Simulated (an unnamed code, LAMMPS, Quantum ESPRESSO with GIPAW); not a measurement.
# What 27Al, 17O and 43Ca NMR sees in a model silicon aluminium oxynitride glass

The model is a silicon aluminium oxynitride glass of 26 atoms, Si5Al2Ca4O11N4, relaxed by DFT.

```
Si Al Ca O N
1.0
     7.22926   -0.00457    0.10533
    -0.00457    7.04034   -0.17649
     0.10533   -0.17649    6.88310
Si Al Ca O N
5 2 4 11 4
Cartesian
  6.6268 0.1900 3.3248
  1.9206 5.0534 5.7447
  1.2889 2.2880 2.0804
  2.3240 0.4184 4.0592
  3.5252 3.2693 3.8099
  6.1259 4.3212 1.9550
  1.6525 5.2383 2.2071
  3.9695 6.8699 0.8191
  0.4415 1.5658 6.0358
  6.0412 5.0157 5.1017
  3.5380 3.3458 0.4230
  3.3605 4.2286 5.1855
  2.9077 6.4178 2.7546
  7.2220 2.9906 1.4602
  2.1922 5.2206 0.4845
  5.6307 0.6939 2.1452
  0.7281 3.9798 5.4997
  6.0861 0.2153 4.9123
  2.1408 1.5933 0.8416
  3.3627 1.7142 4.3792
  5.1952 4.8023 0.5340
  5.0267 3.6780 3.2925
  7.1550 5.5895 2.8039
  2.3392 3.5591 2.6407
  0.8949 1.1998 3.3610
  1.8918 6.6584 5.2845
```

Atoms are numbered through the whole cell, in this order.

| atom | surroundings | further | mean bond (Å) | bridge angle (°) |
| --- | --- | --- | --- | --- |
| Al6 | Al[4] | NO3; next 1 Al, 3 Si (an anion bridges three) | 1.812 | 141 |
| Al7 | Al[4] | N2O2; next 1 Al, 5 Si (an anion bridges three) | 1.827 | 131 |
| Ca8 | Ca[5] | O5 | 2.373 | - |
| Ca9 | Ca[6] | N2O4 | 2.529 | - |
| Ca10 | Ca[6] | NO5 | 2.475 | - |
| Ca11 | Ca[5] | NO4 | 2.343 | - |
| O12 | bridging Si-O-Si | near 2 Ca | 1.718 | 128 |
| O13 | bridging Al-O-Si | near 1 Ca | 1.726 | 112 |
| O14 | bridging Al-O-Si | near 1 Ca | 1.719 | 133 |
| O15 | bridging Al-O-Si | near 2 Ca | 1.736 | 150 |
| O16 | non-bridging Si-O | near 1 Ca | 1.624 | - |
| O17 | non-bridging Si-O | near 2 Ca | 1.623 | - |
| O18 | non-bridging Si-O | near 2 Ca | 1.677 | - |
| O19 | non-bridging Si-O | near 3 Ca | 1.656 | - |
| O20 | bridging Si-O-Si | - | 1.678 | 135 |
| O21 | non-bridging Al-O | near 3 Ca | 1.766 | - |
| O22 | bridging Al-O-Si | near 1 Ca | 1.743 | 149 |

Q: Estimate the NMR parameters of these atoms (PBE; GIPAW shieldings, PAW field gradients).

σ_iso holds no macroscopic shape term. C_Q is for 27Al, 17O and 43Ca.

| atom | σ_iso (ppm) | span (ppm) | C_Q (MHz) | η_Q |
| --- | --- | --- | --- | --- |
| Al6 | 475.5 | 72.7 | -9.11 | 0.71 |
| Al7 | 469.4 | 91.9 | -11.38 | 0.51 |
| Ca8 | 1069 | 87 | 4.23 | 0.88 |
| Ca9 | 1083 | 88 | 4.38 | 0.97 |
| Ca10 | 1029 | 125 | 2.35 | 0.86 |
| Ca11 | 997 | 275 | 8.25 | 0.24 |
| O12 | 140.4 | 26.9 | -4.63 | 0.58 |
| O13 | 133.0 | 94.8 | -3.24 | 0.89 |
| O14 | 156.2 | 26.3 | -3.79 | 0.78 |
| O15 | 125.0 | 67.7 | -3.74 | 0.38 |
| O16 | 63.5 | 180.4 | -3.76 | 0.35 |
| O17 | 72.5 | 112.9 | -3.77 | 0.47 |
| O18 | 43.9 | 164.1 | -3.71 | 0.34 |
| O19 | 45.7 | 138.4 | -2.73 | 0.68 |
| O20 | 160.7 | 28.6 | -5.69 | 0.33 |
| O21 | 33.0 | 132.9 | -1.89 | 0.81 |
| O22 | 156.1 | 46.8 | -4.44 | 0.47 |

Non-bridging oxygens have smaller couplings than bridging ones (mean P_Q 3.3 against 4.5 MHz), as their bonds to the modifiers are more ionic. Al-O-Si bridges have a mean P_Q of 4.1 MHz and Si-O-Si bridges 5.3 MHz, the drop that parts them in ¹⁷O MQMAS. A cell this small, quenched at 100 K/ps, samples local units but gives no reliable shares of them. Strain and the lack of motion tend to raise the couplings of tetrahedral and modifier sites above measured ones. Non-bridging oxygen on aluminium is rare in real glasses unless modifiers are in large excess, and a fast quench makes more of it. In tests on four oxide crystals this set-up gave field gradients 4 to 9 % above those of a second PAW code at oxygen, and 6 % below at Al in corundum. Semilocal functionals place the empty d states of Ca too low, which deshields neighbouring O and F too much. The k mesh (2×2×2, shifted) is coarse and was not converged for this cell.

Simulated data, not a measurement (program: the unnamed code and Quantum ESPRESSO with GIPAW).

Measured cost of this study's runs, whether or not they are used above (PBE, Ca4Al2Si5N4O11, 26 atoms, k-mesh 2×2×2), on shared hosts:

| program | run | cutoff | hardware | wall time |
| --- | --- | --- | --- | --- |
| unnamed code | SCF and fields at the nuclei | 420 eV | 2 threads of Intel Xeon at 2.30GHz | 12 s |

Each time is that of one step. Some steps read the files of earlier runs, which need not all be listed here.

[Logs are printed without paths, hosts, clocks, repeated set-up lines and the standing remarks that a program may print on its own settings, such as how far it seeks lower states.]

[Hosts, paths, dates, database ids (printed as entryN), source tags and the programs' standing remarks are cut or masked in the printed files.]

[Where a shifted k mesh is named, it is that of the shielding runs; field gradients and relaxations by the unnamed code can have run on the unshifted mesh.]

[This study's Quantum ESPRESSO runs used a patched development version (8.0dev).]
